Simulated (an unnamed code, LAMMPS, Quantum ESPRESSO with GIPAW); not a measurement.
# What 11B, 17O and 29Si NMR sees in a model amorphous boron-doped silica

The model is an amorphous boron-doped silica of 43 atoms, Si11B4O28, relaxed by DFT.

```
atom      surroundings         further  mean bond (Å)  bridge angle (°)
 Si1                Q4  next 2 B, 2 Si          1.636               140
 Si2                Q4  next 1 B, 3 Si          1.629               147
 Si3                Q4  next 1 B, 3 Si          1.632               155
 Si4                Q4  next 1 B, 3 Si          1.632               146
 Si5                Q4  next 1 B, 3 Si          1.631               141
 Si6                Q4  next 1 B, 3 Si          1.630               143
 Si7                Q4  next 1 B, 3 Si          1.634               145
 Si8                Q4       next 4 Si          1.635               149
 Si9                Q4  next 2 B, 2 Si          1.624               137
Si10                Q4  next 1 B, 3 Si          1.634               138
Si11                Q4  next 1 B, 3 Si          1.631               142
 B12              B[3]       next 3 Si          1.368               135
 B13              B[3]       next 3 Si          1.376               147
 B14              B[3]       next 3 Si          1.372               138
 B15              B[3]       next 3 Si          1.378               135
 O16  bridging Si-O-Si               -          1.627               167
 O17  bridging Si-O-Si               -          1.625               160
 O18  bridging Si-O-Si               -          1.637               145
 O19  bridging Si-O-Si               -          1.633               127
 O20  bridging Si-O-Si               -          1.627               125
 O21  bridging Si-O-Si               -          1.630               157
 O22   bridging B-O-Si               -          1.499               134
 O23   bridging B-O-Si               -          1.505               144
 O24   bridging B-O-Si               -          1.510               145
 O25  bridging Si-O-Si               -          1.642               158
 O26  bridging Si-O-Si               -          1.631               148
 O27  bridging Si-O-Si               -          1.644               138
 O28   bridging B-O-Si               -          1.497               165
 O29  bridging Si-O-Si               -          1.624               148
 O30   bridging B-O-Si               -          1.498               148
 O31   bridging B-O-Si               -          1.509               134
 O32   bridging B-O-Si               -          1.491               150
 O33   bridging B-O-Si               -          1.503               123
 O34   bridging B-O-Si               -          1.497               138
 O35  bridging Si-O-Si               -          1.621               163
 O36   bridging B-O-Si               -          1.510               127
 O37  bridging Si-O-Si               -          1.638               148
 O38  bridging Si-O-Si               -          1.634               144
 O39  bridging Si-O-Si               -          1.630               133
 O40  bridging Si-O-Si               -          1.625               136
 O41  bridging Si-O-Si               -          1.639               136
 O42   bridging B-O-Si               -          1.506               127
 O43   bridging B-O-Si               -          1.500               134
```

Estimate the calculated NMR parameters of the sites listed (PBE; shieldings by GIPAW, field gradients by a separate PAW run).

Shifts follow from reference lines fitted to measured solids with this functional and these files. 11B: δ = (94.1 − σ) / 0.982, zero at BF3·OEt2, fitted to 4 measured sites in BN, Ca(BH4)2, CaB2Si2O8 and Na2Al2B2O7, with a scatter of 0.19 ppm (standard error over the points kept); 17O: δ = (263.5 − σ) / 1.182, zero at liquid water, fitted to 7 measured sites in Al2O3, Li2SO4·H2O, MgO, Na2Si2O5 and SiO2, with a scatter of 5.0 ppm (standard error over the points kept); 29Si: δ = (307.6 − σ) / 1.246, zero at TMS, fitted to 11 measured sites in Al2Si2O5(OH)4, Al2SiO5, BaSiO3, Li2Si2O5, LiAlSi2O6, Mg3Si4O10(OH)2, Na2Si2O5, SiO2 and SrLi2SiO4 and others, with a scatter of 1.4 ppm (standard error over the points kept). Those crystals were relaxed in atoms and cell by the unnamed code on the PAW set used for this model (soft_1). The σ that goes into the lines is σ_iso plus the shape term of a spherical sample, 7.0 ppm here. NaBH4 (an ordered model of a disordered phase, 8 ppm off the line) was left out of the boron fit. The silicon line rests on four-coordinate oxides alone. Of the shifts, some of 29Si (fitted from -108.5 to -68 ppm) lie beyond the fitted range, where the error can exceed the scatter.

σ_iso holds no macroscopic shape term. C_Q is for 11B and 17O.

| atom | σ_iso (ppm) | span (ppm) | δ_iso (ppm) | C_Q (MHz) | η_Q |
| --- | --- | --- | --- | --- | --- |
| Si1 | 433.6 | 23.3 | -106.7 | - | - |
| Si2 | 436.0 | 7.5 | -108.7 | - | - |
| Si3 | 447.8 | 23.5 | -118.1 | - | - |
| Si4 | 432.3 | 21.0 | -105.7 | - | - |
| Si5 | 431.9 | 34.5 | -105.4 | - | - |
| Si6 | 431.1 | 28.0 | -104.8 | - | - |
| Si7 | 432.9 | 19.6 | -106.2 | - | - |
| Si8 | 439.1 | 24.8 | -111.2 | - | - |
| Si9 | 427.5 | 53.7 | -101.8 | - | - |
| Si10 | 426.7 | 34.5 | -101.2 | - | - |
| Si11 | 431.5 | 29.5 | -105.0 | - | - |
| B12 | 75.0 | 5.8 | 12.3 | 2.58 | 0.14 |
| B13 | 78.3 | 12.0 | 8.9 | 2.31 | 0.10 |
| B14 | 75.9 | 9.8 | 11.4 | 2.49 | 0.16 |
| B15 | 74.6 | 11.0 | 12.7 | 2.44 | 0.17 |
| O16 | 209.7 | - | 39.6 | -6.82 | 0.09 |
| O17 | 206.8 | - | 42.0 | -6.69 | 0.11 |
| O18 | 203.0 | - | 45.2 | -6.42 | 0.09 |
| O19 | 193.3 | - | 53.5 | -5.20 | 0.58 |
| O20 | 203.6 | - | 44.8 | -5.25 | 0.42 |
| O21 | 207.3 | - | 41.6 | -7.33 | 0.12 |
| O22 | 164.9 | - | 77.5 | -5.72 | 0.63 |
| O23 | 180.0 | - | 64.8 | -6.65 | 0.45 |
| O24 | 169.8 | - | 73.3 | -6.69 | 0.54 |
| O25 | 222.4 | - | 28.8 | -7.14 | 0.03 |
| O26 | 205.7 | - | 43.0 | -6.54 | 0.29 |
| O27 | 203.2 | - | 45.1 | -6.46 | 0.28 |
| O28 | 187.0 | - | 58.8 | -7.39 | 0.50 |
| O29 | 210.8 | - | 38.6 | -6.35 | 0.12 |
| O30 | 159.0 | - | 82.5 | -6.38 | 0.41 |
| O31 | 182.1 | - | 62.9 | -6.61 | 0.62 |
| O32 | 177.0 | - | 67.3 | -6.54 | 0.51 |
| O33 | 177.0 | - | 67.3 | -6.01 | 0.79 |
| O34 | 180.2 | - | 64.6 | -6.44 | 0.39 |
| O35 | 206.9 | - | 42.0 | -6.66 | 0.08 |
| O36 | 171.1 | - | 72.3 | -6.06 | 0.14 |
| O37 | 211.1 | - | 38.4 | -6.57 | 0.17 |
| O38 | 206.1 | - | 42.6 | -6.39 | 0.24 |
| O39 | 210.0 | - | 39.4 | -6.07 | 0.23 |
| O40 | 204.3 | - | 44.2 | -5.71 | 0.26 |
| O41 | 209.3 | - | 39.9 | -6.20 | 0.32 |
| O42 | 169.3 | - | 73.8 | -6.34 | 0.62 |
| O43 | 174.4 | - | 69.4 | -6.36 | 0.57 |

Over the 11 sites of class Q4, δ_iso falls with the mean bridging angle, by 0.84 ppm for each degree (correlation -0.93). A cell this small, quenched at 100 K/ps, samples local units but gives no reliable shares of them. Strain and the lack of motion tend to raise the couplings of tetrahedral and modifier sites above measured ones. In tests on four oxide crystals this set-up gave field gradients 4 to 9 % above those of a second PAW code at oxygen, and 6 % below at Al in corundum. The response used a single k-point, (¼, ¼, ¼). In tests on three oxide cells of about 25 atoms that left errors of 1 to 3.5 ppm on Si and Al, under 1 ppm on B, Li and H and 5 to 12 ppm on O (r.m.s., against a shifted 2×2×2 mesh); other nuclei were not tested. Spans missed by up to 10 ppm on Si and Al and by tens of ppm on O, so none are given for anions.

Measured cost of this study's runs, whether or not they are used above (PBE, Si11B4O28, 43 atoms), on shared hosts:

| program | run | k-mesh | cutoff | hardware | wall time |
| --- | --- | --- | --- | --- | --- |
| unnamed code | SCF and fields at the nuclei | 2×2×2 | 420 eV | 6 threads of Intel Xeon at 2.30GHz | 81 s |

Each time is that of one step. Some steps read the files of earlier runs, which need not all be listed here.

[Logs are printed without paths, hosts, clocks, repeated set-up lines and the standing remarks that a program may print on its own settings, such as how far it seeks lower states.]

[Hosts, paths, dates, database ids (printed as entryN), source tags and the programs' standing remarks are cut or masked in the printed files.]

[Where a shifted k mesh is named, it is that of the shielding runs; field gradients and relaxations by the unnamed code can have run on the unshifted mesh.]

[This study's Quantum ESPRESSO runs used a patched development version (8.0dev).]
